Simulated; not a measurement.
**Offsets and T(E) for LiH/LiF**

Is the second crystal in LiH/LiF a barrier for electrons, for holes, or both? The lead is LiH rock salt(001) and the layer set into it LiF rock salt(001), on a common net of side 2.878 Å (+1.5 % and +0.0 % against typed lattice constants near PBE's). Layer spacings come from each crystal relaxed along the normal on that net, and the joins take the mean spacing. The first steps treat the bulk crystals alone. r2SCAN has lattice constants of its own, so the true strain differs.

Method: r2SCAN DFT, plane waves, PAW files, in the first sound run; inputs show where later runs differ.

Most raw output is cut from this account.

The structure was built from a prototype and need not be the compound's stable phase.

## 1. The starting structure

It takes space group Fm-3m (No. 225, cubic). The conventional cell has a = 4.070 Å, b = 4.070 Å, c = 4.070 Å, α = 90.00°, β = 90.00°, γ = 90.00°. Nearest to F lie 6 Li at 2.03 to 2.04 Å. Nearest to Li lie 6 F at 2.03 to 2.04 Å. Farther neighbours and most contacts between anions are not listed.

As a file:

```cif
data_structure
_symmetry_space_group_name_H-M 'P 1'
_symmetry_Int_Tables_number 1
_cell_length_a 2.8780
_cell_length_b 2.8780
_cell_length_c 4.0699
_cell_angle_alpha 90.000
_cell_angle_beta 90.000
_cell_angle_gamma 90.000
_cell_volume 33.71
loop_
_atom_site_label
_atom_site_type_symbol
_atom_site_fract_x
_atom_site_fract_y
_atom_site_fract_z
_atom_site_occupancy
F1 F 0.00000 0.00000 0.00000 1
Li2 Li 0.50000 0.50000 0.00000 1
F3 F 0.50000 0.50000 0.50000 1
Li4 Li 0.00000 0.00000 0.50000 1
```

## 2. Relaxing along the normal, strain 0, crystal LiF rock salt(001)

The crystal is held to the common net and relaxed along the normal.

input.yaml reads:

```yaml
crystal:
  lattice:
    - [2.878, 0.0, 0.0]
    - [0.0, 2.878, 0.0]
    - [0.0, 0.0, 4.0699253572]
  atoms:
    - { symbol: F, position: [0.0, 0.0, 0.0] }
    - { symbol: Li, position: [0.5, 0.5, 0.0] }
    - { symbol: F, position: [0.5, 0.5, 0.5] }
    - { symbol: Li, position: [0.0, 0.0, 0.5] }
kpoints:
  mp_grid: { grid: [8, 8, 6] }
scf:
  occupations: { method: fixed }
  max_iter: 120
hamiltonian:
  xc: r2scan
output: {}
relax:
  f_tol: 0.01
  max_steps: 40
  cell: { fix: [a, b, angles] }
```

Launch:

```sh
> dft run input.yaml --threads 4 --pin off --max-ram 10240MiB --backend cpu --events-out ev --progress --plain --runs-dir out
```

Wall time 5.7 s (4 threads of Intel Xeon Platinum 8259CL at 2.50GHz (Skylake/Cascade Lake), shared host); peak memory 0.48 GiB.

Step by step:

```
step  energy less that of the first step (eV)  largest force component (eV/Å)  pressure (GPa)  volume (Å³)
   1                                   0.0000                          0.0000           -4.06        33.71
   2                                  -0.0053                          0.0000           -3.66        33.49
   3                                  -0.0151                          0.0000           -1.27        32.40
   4                                  -0.0156                          0.0000           -1.80        32.61
  5*                                  -0.0147                          0.0000           -1.77        32.61
   6                                  -0.0146                          0.0000           -1.80        32.63
  7*                                  -0.0147                          0.0000           -1.80        32.63
```

Relaxation steps marked * repeat the geometry before them on a plane-wave basis chosen anew for their cell, so energy and pressure can jump there.

The run keeps the 32 symmetry operations that it works with, so distortions that break them were not tested.

```
     cell as run  before  after  change
           a (Å)   2.878  2.878  +0.0 %
           b (Å)   2.878  2.878  +0.0 %
           c (Å)   4.070  3.939  -3.2 %
volume (Å³/atom)    8.43   8.16  -3.2 %
```

Final coordinates:

```xyz
4
Lattice="2.8780 0.0000 0.0000 0.0000 2.8780 0.0000 0.0000 0.0000 3.9390" Properties=species:S:1:pos:R:3 pbc="T T T"
F     0.0000    0.0000    0.0000
Li    1.4390    1.4390    0.0000
F     1.4390    1.4390    1.9695
Li    0.0000    0.0000    1.9695
```

Numbers from this step:

| Quantity | Value |
| --- | --- |
| free energy | -2036.6524 eV |
| Fermi energy | 0.4038 eV |
| pressure | -1.804 GPa |

The cell shrank by 3.2 % in volume.

## 3. The bulk crystal and its band edges, strain 0, crystal LiF rock salt(001)

The band edges of this cell are searched, off the mesh as well.

input.yaml, as its differences from that of step 2:

```diff
@@ -4,3 +4,3 @@
     - [0.0, 2.878, 0.0]
-    - [0.0, 0.0, 4.0699253572]
+    - [0.0, 0.0, 3.9390458964]
   atoms:
@@ -12,2 +12,3 @@
   mp_grid: { grid: [8, 8, 6] }
+  band_path: { path: [VBM, CBM], npoints: 24 }
 scf:
@@ -17,6 +18,7 @@
   xc: r2scan
-output: {}
-relax:
-  f_tol: 0.01
-  max_steps: 40
-  cell: { fix: [a, b, angles] }
+output:
+  eigenvalues: true
+checkpoint:
+  write: LiF.run
+  compress: false
+  write_wavefunctions: false
```

It took 2.1 s on 4 threads; peak memory 0.44 GiB.

Numbers from this step:

* gap on the k-mesh: 10.04 eV
* gap on path: 10.04 eV, by band count; negative where bands overlap
* edge places on path: 0, 0 1/A along the path

Levels at VBM (eV): -3.00, -1.09, -1.09, -0.08, 0.00, 0.00.

The searched edges give 10.0 eV, as on the mesh.

## 4. Relaxing along the normal, strain 0.015, crystal LiH rock salt(001)

System of this step: LiH. Symmetry: I4/mmm, No. 139, tetragonal system. The conventional cell has a = 2.878 Å, b = 2.878 Å, c = 3.968 Å, α = 90.00°, β = 90.00°, γ = 90.00°. Nearest to H lie 6 Li at 1.98 to 2.04 Å. Nearest to Li lie 6 H at 1.98 to 2.04 Å. Farther neighbours are not listed.

input.yaml reads:

```yaml
crystal:
  lattice:
    - [2.878, 0.0, 0.0]
    - [0.0, 2.878, 0.0]
    - [0.0, 0.0, 3.9679253572]
  atoms:
    - { symbol: H, position: [0.0, 0.0, 0.0] }
    - { symbol: Li, position: [0.5, 0.5, 0.0] }
    - { symbol: H, position: [0.5, 0.5, 0.5] }
    - { symbol: Li, position: [0.0, 0.0, 0.5] }
kpoints:
  mp_grid: { grid: [8, 8, 6] }
scf:
  occupations: { method: fixed }
  max_iter: 120
hamiltonian:
  xc: r2scan
output: {}
relax:
  f_tol: 0.01
  max_steps: 40
  cell: { fix: [a, b, angles] }
```

Wall time 2.2 s (4 threads); peak memory 0.38 GiB; 7 s of CPU time.

Step by step:

```
step  energy less that of the first step (eV)  largest force component (eV/Å)  pressure (GPa)  volume (Å³)
   1                                   0.0000                          0.0000           -0.74        32.87
   2                                  -0.0001                          0.0000           -0.85        32.96
   3                                  -0.0001                          0.0000           -0.91        33.01
  4*                                  -0.0002                          0.0000           -0.91        33.01
```

Relaxation steps marked * repeat the geometry before them on a plane-wave basis chosen anew for their cell, so energy and pressure can jump there.

Forces are held to the 32 operations that the run works with; a distortion that breaks them can't arise in this run.

```
conventional cell, symmetrised  before  after  change
                         a (Å)   2.878  2.878  +0.0 %
                         b (Å)   2.878  2.878  +0.0 %
                         c (Å)   3.968  3.986  +0.4 %
              volume (Å³/atom)    8.22   8.25  +0.4 %
```

The relaxed structure:

```xyz
4
Lattice="2.8780 0.0000 0.0000 0.0000 2.8780 0.0000 0.0000 0.0000 3.9857" Properties=species:S:1:pos:R:3 pbc="T T T"
H     0.0000    0.0000    0.0000
Li    1.4390    1.4390    0.0000
H     1.4390    1.4390    1.9929
Li    0.0000    0.0000    1.9929
```

Numbers from this step:

```yaml
free_energy: -444.0275 eV
fermi_energy: 0.4219 eV
pressure: -0.9058 GPa
```

## 5. Band edges, strain 0.015, crystal LiH rock salt(001)

The band edges of the next crystal.

input.yaml, as its differences from that of step 4:

```diff
@@ -4,3 +4,3 @@
     - [0.0, 2.878, 0.0]
-    - [0.0, 0.0, 3.9679253572]
+    - [0.0, 0.0, 3.9857397577]
   atoms:
@@ -12,2 +12,3 @@
   mp_grid: { grid: [8, 8, 6] }
+  band_path: { path: [VBM, CBM], npoints: 24 }
 scf:
@@ -17,6 +18,7 @@
   xc: r2scan
-output: {}
-relax:
-  f_tol: 0.01
-  max_steps: 40
-  cell: { fix: [a, b, angles] }
+output:
+  eigenvalues: true
+checkpoint:
+  write: LiH.run
+  compress: false
+  write_wavefunctions: false
```

Run time: 1.7 s. Hardware: 4 threads; peak memory 0.36 GiB.

This step gave:

| Item | Value |
| --- | --- |
| Fermi energy | 0.4220 eV |
| gap on the k-mesh | 3.444 eV |
| gap on path | 3.444 eV, by band count; negative where bands overlap |
| edge places on path | 0, 1.544 1/A along the path |

The electronic bands at the labelled points (eV, zero at the Fermi level (highest filled level under fixed occupations); v1 is the highest filled band, c1 the lowest empty one):

```
  point     v2     v1    c1     c2     c3
    VBM  -5.54   0.00  3.73  11.26  11.26
halfway  -3.96  -0.28  5.75   6.03  10.88
    CBM  -0.16  -0.16  3.44   3.44  11.52
```

The searched edges give 3.44 eV, as on the mesh.

## 6. T(E) of the stack, stack LiH 9 / LiF 2, barrier thickness 3.95 Å

This step: r2SCAN DFT, plane waves, PAW files; ballistic transmission by layer matching, the first crystal as both leads.

System of this step: LiH (9) / LiF (2). The cell holds 22 atoms: 9 H, 11 Li and 2 F. Its edges and angles: a = 2.878 Å, b = 2.878 Å, c = 21.969 Å, α = 86.2°, β = 86.2°, γ = 90.0°. Regions: 0: LiH, 18 atoms (9 H and 9 Li); 1: LiF, 4 atoms (2 F and 2 Li). The structure's axis is c.

The layer is set into the first crystal, whose middle serves as both leads. T(E) is solved over a window about the lead's gap, at the wavevectors (0, 0) and (0.5, 0.5).

input.yaml reads:

```yaml
crystal:
  lattice:
    - [2.878, 0.0, 0.0]
    - [0.0, 2.878, 0.0]
    - [1.439, 1.439, 21.8748748061]
  atoms:
    - { symbol: H, position: [0.0, 0.0, 0.0] }
    - { symbol: Li, position: [0.5, 0.5, 0.0] }
    - { symbol: H, position: [0.4544484278, 0.4544484278, 0.0911031444] }
    - { symbol: Li, position: [-0.0455515722, -0.0455515722, 0.0911031444] }
    - { symbol: H, position: [-0.0911031444, -0.0911031444, 0.1822062889] }
    - { symbol: Li, position: [0.4088968556, 0.4088968556, 0.1822062889] }
    - { symbol: H, position: [0.3633452834, 0.3633452834, 0.2733094333] }
    - { symbol: Li, position: [-0.1366547166, -0.1366547166, 0.2733094333] }
    - { symbol: H, position: [-0.1822062889, -0.1822062889, 0.3644125777] }
    - { symbol: Li, position: [0.3177937111, 0.3177937111, 0.3644125777] }
    - { symbol: H, position: [0.2722421389, 0.2722421389, 0.4555157222] }
    - { symbol: Li, position: [-0.2277578611, -0.2277578611, 0.4555157222] }
    - { symbol: H, position: [-0.2733094333, -0.2733094333, 0.5466188666] }
    - { symbol: Li, position: [0.2266905667, 0.2266905667, 0.5466188666] }
    - { symbol: H, position: [0.1811389945, 0.1811389945, 0.637722011] }
    - { symbol: Li, position: [-0.3188610055, -0.3188610055, 0.637722011] }
    - { symbol: H, position: [-0.3644125777, -0.3644125777, 0.7288251554] }
    - { symbol: Li, position: [0.1355874223, 0.1355874223, 0.7288251554] }
    - { symbol: F, position: [0.0903026737, 0.0903026737, 0.8193946527] }
    - { symbol: Li, position: [-0.4096973263, -0.4096973263, 0.8193946527] }
    - { symbol: F, position: [-0.4547152514, -0.4547152514, 0.9094305028] }
    - { symbol: Li, position: [0.0452847486, 0.0452847486, 0.9094305028] }
kpoints:
  mp_grid: { grid: [8, 8, 1] }
scf:
  occupations: { method: fixed }
  max_iter: 120
hamiltonian:
  xc: r2scan
output:
  eigenvalues: true
  transmission:
    leads: [[8, 10]]
    kpoints: [[0.0, 0.0], [0.5, 0.5]]
    e_range: [-1.5, 5.4]
    de: 0.09
  write_potential: true
  write_density: true
  volumetric_format: npy
```

Elapsed: 9.5 s, on 4 threads; peak memory 1 GiB; 36 s of CPU time.

A gap read on the k-mesh alone can miss the band edges.

This step gave:

```
free energy                                     : -4034.6876 eV
Fermi energy                                    : 0.9738 eV
gap on the k-mesh                               : 3.723 eV
potential step in the lower lead                : 1.2 meV
slowest decay in the lead, at its filling level : 0.1916 Å⁻¹
```

One spin. The transmission, mean over the listed wavevectors by energy, zero at the highest filled level on the SCF mesh:

```
energy (eV)  transmission, mean over the listed wavevectors
      -1.50                                         0.00446
      -1.32                                         0.00388
      -1.14                                         0.00336
      -0.96                                         0.00288
      -0.78                                         0.00244
      -0.60                                         0.00201
      -0.42                                         0.00159
      -0.24                                         0.00115
      -0.06                                         0.00152
       0.03                                          4.4e-4
       0.12                                          1.8e-4
       0.39                                               0
       0.57                                               0
       0.75                                               0
       0.93                                               0
       1.11                                               0
       1.29                                               0
       1.47                                               0
       1.65                                               0
       1.83                                               0
       2.01                                               0
       2.19                                               0
       2.37                                               0
       2.55                                               0
       2.73                                               0
       2.91                                               0
       3.09                                               0
       3.27                                               0
       3.45                                               0
       3.72                                          4.0e-5
       3.90                                          1.1e-4
       4.08                                         0.00544
       4.26                                          0.0100
       4.44                                          0.0141
       4.62                                          0.0180
       4.80                                          0.0219
       4.98                                          0.0261
       5.16                                          0.0307
       5.34                                          0.0359
```

Lower lead, k parallel (0, 0); values up to 1.5 1/Å, a degenerate pair printed once or twice; energies at which all values exceed this have no row. Im kz of the slowest decaying states against energy, zero at the highest filled level on the SCF mesh:

```
energy (eV)  decay 1 (Å⁻¹)  decay 2 (Å⁻¹)  decay 3 (Å⁻¹)
     0.0300              -              -              -
     0.2100         0.0378              -              -
     0.4800          0.111              -              -
     0.7500          0.145              -              -
     1.0200          0.166              -              -
     1.2900          0.180              -              -
     1.4700          0.186              -              -
     1.7400          0.191              -              -
     2.0100          0.192              -              -
     2.2800          0.188              -              -
     2.4600          0.184              -              -
     2.7300          0.174           1.50              -
     3.0000          0.159           1.47              -
     3.2700          0.139           1.45              -
     3.5400          0.109           1.43           1.43
     3.7200         0.0803           1.41           1.41
     3.9900           1.38              -              -
     4.2600           1.36              -              -
     4.5300           1.33              -              -
     4.7100           1.32              -              -
     4.9800           1.29              -              -
     5.2500           1.26              -              -
```

Lower lead, k parallel (0, 0). Re kz of states that move upwards, channel 1 against energy, zero at the highest filled level on the SCF mesh:

```
energy (eV)  Re kz of states that move upwards, channel 1 (Å⁻¹)
      -1.50                                                1.21
      -1.23                                                1.26
      -1.05                                                1.29
      -0.78                                                1.33
      -0.60                                                1.36
      -0.33                                                1.41
      -0.06                                                1.47
       0.03                                                1.49
       0.12                                                1.52
       0.39                                                   -
       0.66                                                   -
       0.84                                                   -
       1.11                                                   -
       1.29                                                   -
       1.56                                                   -
       1.83                                                   -
       2.01                                                   -
       2.28                                                   -
       2.55                                                   -
       2.73                                                   -
       3.00                                                   -
       3.18                                                   -
       3.45                                                   -
       3.72                                                   -
       3.90                                                   -
       4.17                                               -1.48
       4.44                                               -1.43
       4.62                                               -1.41
       4.89                                               -1.37
       5.07                                               -1.35
       5.34                                               -1.32
```

Lower lead, k parallel (0.5, 0.5); values up to 1.5 1/Å, a degenerate pair printed once or twice; energies at which all values exceed this have no row. Im kz of the slowest decaying states against energy, zero at the highest filled level on the SCF mesh:

```
energy (eV)  decay 1 (Å⁻¹)  decay 2 (Å⁻¹)  decay 3 (Å⁻¹)
      -1.50          0.877           1.14              -
      -1.23          0.812           1.11              -
      -1.05          0.760           1.09              -
      -0.78          0.664           1.06              -
      -0.60          0.578           1.04              -
      -0.33          0.362           1.01              -
      -0.06          0.971              -              -
       0.03          0.119          0.119          0.959
       0.12          0.313          0.313          0.947
       0.39          0.519          0.910              -
       0.66          0.619          0.619          0.871
       0.84          0.665          0.844              -
       1.11          0.715          0.802              -
       1.29          0.741          0.773              -
       1.56          0.727          0.773              -
       1.83          0.678          0.678          0.797
       2.01          0.643          0.810              -
       2.28          0.587          0.826              -
       2.55          0.525          0.838              -
       2.73          0.479          0.845              -
       3.00          0.400          0.853              -
       3.18          0.337          0.857              -
       3.45          0.211          0.211          0.862
       3.72          0.865              -              -
       3.90          0.866              -              -
       4.17          0.866              -              -
       4.44          0.865              -              -
       4.62          0.864              -              -
       4.89          0.861              -              -
       5.07          0.859              -              -
       5.34          0.854              -              -
```

At the listed wavevectors the lead's channels close after +0.12 eV and open again at +3.63 eV (grid energies). Its valence band reaches above the zero since the cell's top filled level lies under the lead's edge, as confinement in a finite cell can make it. At +3.83 eV, 0.2 eV over the upper of these grid energies, the mean transmission is 8.5e-5, and at -0.08 eV it is 0.0017. In the worse lead the potential repeats within 1.2 meV, which the program lets pass.

(Part 1 of 3 ends here.)

[Logs are printed without paths, hosts, clocks, repeated set-up lines and the standing remarks that a program may print on its own settings, such as how far it seeks lower states.]

[Hosts, paths, dates, database ids (printed as entryN), source tags and the programs' standing remarks are cut or masked in the printed files.]
